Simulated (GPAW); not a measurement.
## carbon nanotube (4, 4); a C-C pair replaced by B-B: current against bias, fitted and tested on a withheld row

System: carbon nanotube (4, 4); a C-C pair replaced by B-B, 190 C and 2 B in the cell. Cell as run: a = 13.424, b = 13.424, c = 29.514 Å, angles 90.0, 90.0, 90.0°, 192 atoms. From the study “Ballistic transport through a carbon nanotube (4, 4); a C-C pair replaced by B-B, cheap and dear”.

Method: GPAW LCAO, PAW setups; Landauer transmission from Green's functions with principal layers (ASE), zero bias; GPAW LCAO, PAW setups; Landauer transmission from Green's functions with principal layers (ASE), zero bias (GPAW 26.7.0). Settings shared by all rows: szp(dzp) basis, PBE, grid spacing 0.2 Å, smearing width 0.1 eV, energies (-2, 2, 0.05) eV, broadening 0.0001 eV, 1×1×3 SCF mesh, 15 k-points along the leads, period 7.37854 Å, temperature 300 K, repeats 2. The geometry was built from estimated bond lengths and not relaxed, so the numbers describe this model structure. The currents use the zero-bias T(E) throughout, which holds only while the bias is small against the distance to the nearest feature.

Current through one cell, from the zero-bias transmission. not self-consistent under bias; the bias window is split evenly.

Results; the value marked ? is withheld:

```tsv
bias (V)	current (μA)
0.1	11.6
0.2	23.2
0.5	56.5
1	106.0
1.5	?
2	210.1
```

Choose a law, fit it, and give the withheld current (bias = 1.5 V).

**Law.** With a transmission fixed at zero bias and a window split evenly, the current is odd in the bias: the first term is the conductance and the next ones follow the change of the transmission across the window. In symbols, I = c1 V + c3 V³ + c5 V⁵, with current in μA.

**Fit.** Least squares on 5 rows gives c1 = 116.072, c3 = -12.52 and c5 = 2.4411.

```tsv
bias (V)	computed	fit	computed − fit
0.1	11.6	11.59	0.01
0.2	23.2	23.12	0.08
0.5	56.5	56.55	-0.05
1	106.0	105.99	0.01
2	210.1	210.10	0.00
```

In this fit the linear term is a conductance of 1.5 G₀ (G₀ = 77.48 μS).

**Prediction.** At bias = 1.5 V the law predicts 150.39 μA. The computed value is 155.7 μA, 5.31 above the prediction (3.5 % of it). The row lies between fitted rows, so this is an interpolation. The miss is 120 times the rms residual of the fit, 0.04.

So the prediction fails: the law follows the fitted rows but not this one.

Cost of the run (GPAW, transmission, PBE, LCAO, BC95, 192 atoms, k-mesh 1×1×3, basis szp(dzp), transverse mesh 1×1): 25 min of wall time on 1 thread of Intel Xeon Platinum 8559C (Emerald Rapids), shared host.

[Logs are printed without paths, hosts, clocks, repeated set-up lines and the standing remarks that a program may print on its own settings, such as how far it seeks lower states.]

[Hosts, paths, dates, database ids (printed as entryN), source tags and the programs' standing remarks are cut or masked in the printed files.]
